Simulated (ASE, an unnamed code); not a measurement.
**How settings change the result for Σ19 (111) twist boundary in ZnCu (456 atoms)**

One fixed geometry of Σ19 (111) twist boundary in ZnCu (456 atoms) is solved on a ladder of settings. A setting counts as converged where the r.m.s. difference of forces stays under 1 % of the r.m.s. force.

Program: the unnamed code. Level of theory: Kohn-Sham DFT, PBE, PAW (set soft_2), plane waves. Results are calculated unless marked as measured.

Report form: the programs' logs are mostly left out.

### Step 1. Set-up

The cell holds 456 atoms: 228 Cu and 228 Zn. Cell: a = 18.185 Å, b = 18.185 Å, c = 23.358 Å, α = 90.0°, β = 90.0°, γ = 120.0°. It derives from ZnCu (CsCl-type). CsCl-type ZnCu (a = 2.95 Å); two grains turned against each other by 46.83 deg about [111]; 1 x 1 coincidence cells, 2 lattice periods a grain, two boundaries a cell, upper grain shifted by [0, 0.524] of the boundary cell and opened by 1.46 Å, no atom removed; not relaxed, displaced by a Gaussian of 0.02 Å. Regions: lower grain, 228 atoms (114 Cu and 114 Zn); upper grain, 228 atoms (114 Cu and 114 Zn).

Limits known from the start: The host structure and its lattice constant were typed by rule, without a check against the phase diagram. Only the Γ point is sampled, in a cell whose shortest periodic width is 16 Å.

### Step 2. Plane-wave single point

This run is the reference for what follows, at a cutoff of 420 eV.

input.yaml

```yaml
crystal:
  lattice:
    - [18.18502, 0.0, 0.0]
    - [-9.09251, 15.74869, 0.0]
    - [0.0, 0.0, 23.3582]
  atoms:
    - { symbol: Cu, position: [0.05305, 0.63409, 0.00073] }
    - { symbol: Zn, position: [0.05118, 0.63033, 0.11016] }
    - { symbol: Cu, position: [0.15844, 0.89659, 0.0005] }
    - { symbol: Zn, position: [0.15522, 0.89476, 0.10867] }
    - { symbol: Cu, position: [0.03537, 0.75347, 0.07499] }
    - { symbol: Zn, position: [0.03451, 0.75366, 0.18234] }
    - { symbol: Cu, position: [0.01814, 0.87726, 0.1458] }
    - { symbol: Zn, position: [0.02006, 0.87921, 0.25423] }
    - { symbol: Cu, position: [0.99844, 0.00036, 0.99905] }
    - { symbol: Zn, position: [0.99953, 0.99891, 0.10927] }
    - { symbol: Cu, position: [0.10642, 0.26541, 0.00012] }
    - { symbol: Zn, position: [0.1062, 0.26483, 0.11088] }
    - { symbol: Cu, position: [0.2109, 0.5273, 0.99985] }
    - { symbol: Zn, position: [0.20883, 0.52576, 0.10977] }
    - { symbol: Cu, position: [0.08657, 0.38615, 0.07159] }
    - { symbol: Zn, position: [0.08889, 0.38568, 0.182] }
    - { symbol: Cu, position: [0.31603, 0.78836, 0.00047] }
    - { symbol: Zn, position: [0.31376, 0.78563, 0.10885] }
    - { symbol: Cu, position: [0.19225, 0.64894, 0.07383] }
    - { symbol: Zn, position: [0.19539, 0.65051, 0.18412] }
    - { symbol: Cu, position: [0.06979, 0.50787, 0.14644] }
    - { symbol: Zn, position: [0.07031, 0.50985, 0.256] }
    - { symbol: Cu, position: [0.3003, 0.91492, 0.07212] }
    - { symbol: Zn, position: [0.29945, 0.9134, 0.18178] }
    - { symbol: Cu, position: [0.17662, 0.77177, 0.14476] }
    - { symbol: Zn, position: [0.17383, 0.76986, 0.25463] }
    - { symbol: Cu, position: [0.05093, 0.62851, 0.21878] }
    - { symbol: Zn, position: [0.05223, 0.62818, 0.32873] }
    - { symbol: Cu, position: [0.15879, 0.89517, 0.21797] }
    - { symbol: Zn, position: [0.15913, 0.89621, 0.32809] }
    - { symbol: Cu, position: [0.03506, 0.75435, 0.29114] }
    - { symbol: Zn, position: [0.03599, 0.75504, 0.40068] }
    [... 418 atom lines left out ...]
    - { symbol: Cu, position: [0.98255, 0.38538, 0.7922] }
    - { symbol: Zn, position: [0.98262, 0.3864, 0.90043] }
    - { symbol: Cu, position: [0.96552, 0.24371, 0.86479] }
    - { symbol: Zn, position: [0.96482, 0.24491, 0.53692] }
    - { symbol: Cu, position: [0.8622, 0.40141, 0.86377] }
    - { symbol: Zn, position: [0.85964, 0.40142, 0.53764] }
kpoints:
  mp_grid: { grid: [1, 1, 1] }
hamiltonian:
  xc: pbe
scf:
  occupations: { method: fermi_dirac, width: 0.1 }
output:
  forces: true
  stress: true
  populations: intrinsic
  dos:
    method: { smearing: { sigma: 0.08 } }
    de: 0.1
    projected: { site_lists: { Cu: [Cu], Zn: [Zn] } }
  eigenvalues: true
  write_density: true
  write_potential: true
  volumetric_format: npy
  elf: true
```

The run is started by

```bash
$ dft run input.yaml --threads 32 --pin off --max-ram 143360MiB --backend cuda --events-out ev --progress --plain --runs-dir out
```

Elapsed: 21 s, on 1 × NVIDIA GB200 with 32 threads of Arm Neoverse V2, shared host; peak memory 5.7 GiB.

That memory is the host's; the program planned up to 55.4 GiB on the GPU. Forces of this run were stored rounded, and per-atom blocks of the log weren't kept.

The run gave:

| Item | Value |
| --- | --- |
| free energy | -2267246.4084 eV |
| free energy per atom | -4972.0316 eV/atom |
| SCF cycles | 11 |
| pressure | -1.188 GPa |
| r.m.s. force component | 0.2174 eV/Å |
| longest force | 0.9197 eV/Å |
| Fermi energy | 12.02 eV |
| levels partly filled by over 2 per cent | 68 |

The r.m.s. force component of 0.22 eV/Å and the pressure of -1.2 GPa set the scale for the differences below.

### Step 3. Functional r2SCAN (500 eV)

The meta-GGA r2SCAN uses the kinetic energy density as well as the density and its gradient. Besides, the cutoff goes from 420 to 500 eV.

This step: Kohn-Sham DFT, r2SCAN, PAW (set soft_2), plane waves (unnamed code).

input.yaml, the sections that differ from step 2:

```yaml
hamiltonian:
  xc: r2scan
output:
  forces: true
  stress: true
  populations: intrinsic
  dos:
    method: { smearing: { sigma: 0.1 } }
    de: 0.1
    projected: { site_lists: { Cu: [Cu], Zn: [Zn] } }
  eigenvalues: true
# crystal, kpoints, scf: as in step 2
```

It took 33 s on 1 × NVIDIA GB200 with 32 threads; peak memory 6.9 GiB.

That memory is the host's; the program planned up to 70 GiB on the GPU.

Forces differ from the reference by 56 meV/Å r.m.s., 26 % of their size; the pressure by -4.7 GPa. It took 33 s and 14 cycles; the reference's time can't be set against it, since the two runs asked for unlike analyses.

### Step 4. Support functions medium

The cell is solved in localised support functions.

This step: Kohn-Sham DFT, PBE, PAW (set soft_2), localised support functions (medium) (unnamed code).

input.yaml, the sections that differ from step 3:

```yaml
hamiltonian:
  xc: pbe
scf:
  occupations: { method: fermi_dirac, width: 0.1 }
  eigensolver: { kind: { support_functions: { accuracy: medium } } }
  mixing: { beta: 0.2 }
  max_iter: 150
output:
  forces: true
  stress: true
  populations: true
  dos:
    method: { smearing: { sigma: 0.1 } }
    de: 0.1
    projected: { site_lists: { Cu: [Cu], Zn: [Zn] } }
  eigenvalues: true
# crystal, kpoints: as in step 3
```

Elapsed: 49 s, on 1 × NVIDIA GB200 with 32 threads; peak memory 5.6 GiB; 1.7 min of CPU time.

That memory is the host's; the program planned up to 18.2 GiB on the GPU.

The program notes that the band table was not solved further than the SCF left it, no search for missed states was made, the correction for the support functions is uncertain and it switched symmetry off.

Keys that differ from the reference: support_functions.accuracy = "medium", scf.max_iter = 150 and scf.mixing.beta = 0.2.

Forces differ from the reference by 2.0 meV/Å r.m.s., 0.91 % of their size, within a tolerance of 1 %; the energy by -3.0 meV/atom. It took 49 s and 23 cycles; the reference's time can't be set against it, since the two runs asked for unlike analyses.

### Step 5. Cutoff 250 eV

The basis is cut, and this run measures the price in accuracy. It goes from 420 to 250 eV.

This step: Kohn-Sham DFT, PBE, PAW (set soft_2), plane waves (unnamed code).

input.yaml, the sections that differ from step 4:

```yaml
scf:
  occupations: { method: fermi_dirac, width: 0.1 }
output:
  forces: true
  stress: true
  populations: true
  dos:
    method: { smearing: { sigma: 0.08 } }
    de: 0.1
    projected: { site_lists: { Cu: [Cu], Zn: [Zn] } }
  eigenvalues: true
basis:
  ecutwfc: "250 eV"
# crystal, kpoints, hamiltonian: as in step 4
```

It took 13 s on 1 × NVIDIA GB200 with 32 threads; peak memory 3.7 GiB.

That memory is the host's; the program planned up to 30.4 GiB on the GPU.

The program notes that the cutoff lies under the one recommended for these potentials.

Forces differ from the reference by 44 meV/Å r.m.s., 20 % of their size, far over a tolerance of 1 %; the energy by +1799 meV/atom and the pressure by +0.16 GPa. The setting is coarser than the default on purpose.

### Step 6. Cutoff 200 eV

A lower cutoff means fewer plane waves; the question is what that does to the forces. It goes from 420 to 200 eV.

Edit input.yaml of step 5 so:

```diff
@@ -18,3 +18,3 @@
   dos:
-    method: { smearing: { sigma: 0.08 } }
+    method: { smearing: { sigma: 0.1 } }
     de: 0.1
@@ -23,2 +23,2 @@
 basis:
-  ecutwfc: "250 eV"
+  ecutwfc: "200 eV"
```

It took 12 s on 1 × NVIDIA GB200 with 32 threads; peak memory 3.6 GiB.

That memory is the host's; the program planned up to 25 GiB on the GPU.

Forces differ from the reference by 99 meV/Å r.m.s., 46 % of their size, far over a tolerance of 1 %; the energy by +10996 meV/atom and the pressure by +1.8 GPa. The setting is coarser than the default on purpose.

### Step 7. Accuracy high

The program's preset is set to high. The cutoff stays at 420 eV, so this doesn't test the plane-wave basis.

Edit input.yaml of step 6 so:

```diff
@@ -18,3 +18,3 @@
   dos:
-    method: { smearing: { sigma: 0.1 } }
+    method: { smearing: { sigma: 0.15 } }
     de: 0.1
@@ -22,3 +22,2 @@
   eigenvalues: true
-basis:
-  ecutwfc: "200 eV"
+accuracy: high
```

It took 21 s on 1 × NVIDIA GB200 with 32 threads; peak memory 5.9 GiB.

That memory is the host's; the program planned up to 55.7 GiB on the GPU.

Forces differ from the reference by 0.002 meV/Å r.m.s., 9.0e-4 % of their size.

### Step 8. Dispersion D4

Semilocal functionals miss long-range dispersion, so a term for it is added. Such a term doesn't depend on the density, so the levels stay.

This step: Kohn-Sham DFT, PBE+D4, PAW (set soft_2), plane waves (unnamed code).

Edit input.yaml of step 7 so:

```diff
@@ -11,2 +11,3 @@
   xc: pbe
+  dispersion: d4
 scf:
@@ -18,3 +19,3 @@
   dos:
-    method: { smearing: { sigma: 0.15 } }
+    method: { smearing: { sigma: 0.1 } }
     de: 0.1
@@ -22,2 +23 @@
   eigenvalues: true
-accuracy: high
```

The job ended after 21 s (1 × NVIDIA GB200 with 32 threads; peak memory 5.7 GiB).

That memory is the host's; the program planned up to 55.4 GiB on the GPU.

Forces differ from the reference by 21 meV/Å r.m.s., 9.8 % of their size; the pressure by -4.2 GPa.

### Step 9. Cost against change

Each row is set against the plane-wave reference (Kohn-Sham DFT, PBE, PAW (set soft_2), plane waves; r.m.s. force component 0.217 eV/Å). Energies are set beside the reference only for runs with its functional, potentials and electron count. The program adds a Pulay correction for the finite basis to its stress, so pressure follows the cutoff otherwise than in a code without one. Times are for 1 × NVIDIA GB200 with 32 threads of Arm Neoverse V2, shared host. The reference's time includes ELF and grids, which some other runs skip.

```
                       run  Δ force, r.m.s. (meV/Å)  share of r.m.s. force (%)  Δ energy (meV/atom)  Δ pressure (GPa)  cycles  time  host memory (GiB)  planned on the GPU (GiB)
                 reference                        -                          -                    -                 -      11  21 s                5.7                        55
functional r2SCAN (500 eV)                     55.9                       25.7                    -             -4.70      14  33 s                6.9                        70
  support functions medium                     1.99                      0.913                -2.96            0.0078      23  49 s                5.6                        18
             cutoff 250 eV                     44.4                       20.4                 1799             0.160      13  13 s                3.7                        30
             cutoff 200 eV                     98.9                       45.5                10996              1.84      15  12 s                3.6                        25
             accuracy high                    0.002                     9.0e-4                    0                 0      13  21 s                5.9                        56
             dispersion D4                     21.2                       9.76                    -             -4.17      11  21 s                5.7                        55
```

### Step 10. The reference in detail

The comparisons rest on this run, so its electronic structure is set out here.

Neighbours are counted within 3.33 Å (Cu-Cu), 3.33 Å (Cu-Zn), 3.33 Å (Zn-Zn), cutoffs set anew for this text.

Length of the force by element and coordination:

```
element  coordination  atoms  mean length of the force (eV/Å)  spread   least   most
     Cu           all    228                            0.275   0.130  0.0552  0.624
     Cu             7      1                            0.389       -   0.389  0.389
     Cu             8     24                            0.311   0.125   0.084  0.624
     Cu             9     10                            0.431  0.0843   0.278  0.565
     Cu            10     34                            0.248   0.127  0.0552  0.564
     Cu            11      7                            0.261  0.0938   0.114  0.354
     Cu            13     38                            0.409  0.0985   0.159  0.602
     Cu            14    114                            0.217  0.0961  0.0592  0.493
     Zn           all    228                            0.388   0.202   0.066  0.920
     Zn             8     24                            0.593   0.228   0.174  0.920
     Zn             9     13                            0.749  0.0459   0.679  0.857
     Zn            10     32                            0.577  0.0869   0.435  0.751
     Zn            11      7                            0.508  0.0687   0.365  0.591
     Zn            13     38                            0.363  0.0992   0.164  0.531
     Zn            14    114                            0.251   0.103   0.066  0.554
```

By region:

```
     region  atoms  mean length of the force (eV/Å)
lower grain    228                            0.332
upper grain    228                            0.331
```

Density of states as counts of states in windows of 1 eV (from the Fermi level), total and some projections:

```
from (eV)  to (eV)   total    Zn d    Cu d  Zn s  Cu s
      -10       -9    30.0     0.3     0.1  13.4  15.9
       -9       -8    55.3     8.7     0.9  22.4  22.8
       -8       -7  1840.1  1714.1    40.4  40.3  39.5
       -7       -6   533.7   471.0     8.9  26.7  25.8
       -6       -5   111.1    15.1    22.9  41.5  28.2
       -5       -4   222.8    17.1   116.5  58.1  23.3
       -4       -3   972.5    23.8   879.4  14.0  33.0
       -3       -2  1155.7    17.9  1074.8  24.0  24.0
       -2       -1   166.2     2.3    69.1  21.2  39.2
       -1        0   157.5     2.4    28.6  31.1  36.9
        0        1   124.2     1.3    12.5  22.8  23.3
        1        2   109.2     0.8     6.3  22.0  19.2
        2        3   119.7     1.0     5.9  27.1  25.9
        3        4   160.2     0.9     4.4  26.0  23.7
        4        5   191.2     0.8     3.4  23.8  23.4
```

The curve was stored every 0.100 eV, coarse against its broadening of 0.08 eV, so these counts are rough.

Between -26 and -10 eV lie 1 more states.

The stored curve holds about 5246 of the 7068 electrons; the rest, give or take the few that broadening carries across the Fermi level, lie in deeper levels below its range.

Not all projections were asked for or kept, so they needn't add up to the total.

The levels nearest the highest filled one (over half full), pooled over k-points and spins:

```
level less the highest filled one (eV)  occupation
                               -0.0622        1.38
                               -0.0607        1.37
                               -0.0582        1.36
                                -0.047        1.31
                               -0.0269        1.22
                                     0        1.09
                                0.0446       0.866
                                0.0515       0.832
                                0.0887       0.659
                                0.0929       0.641
                                 0.102       0.603
                                 0.110        0.57
```

(Part 1 of 2 ends here.)

[Logs are printed without paths, hosts, clocks, repeated set-up lines and the standing remarks that a program may print on its own settings, such as how far it seeks lower states.]

[Hosts, paths, dates, database ids (printed as entryN), source tags and the programs' standing remarks are cut or masked in the printed files.]
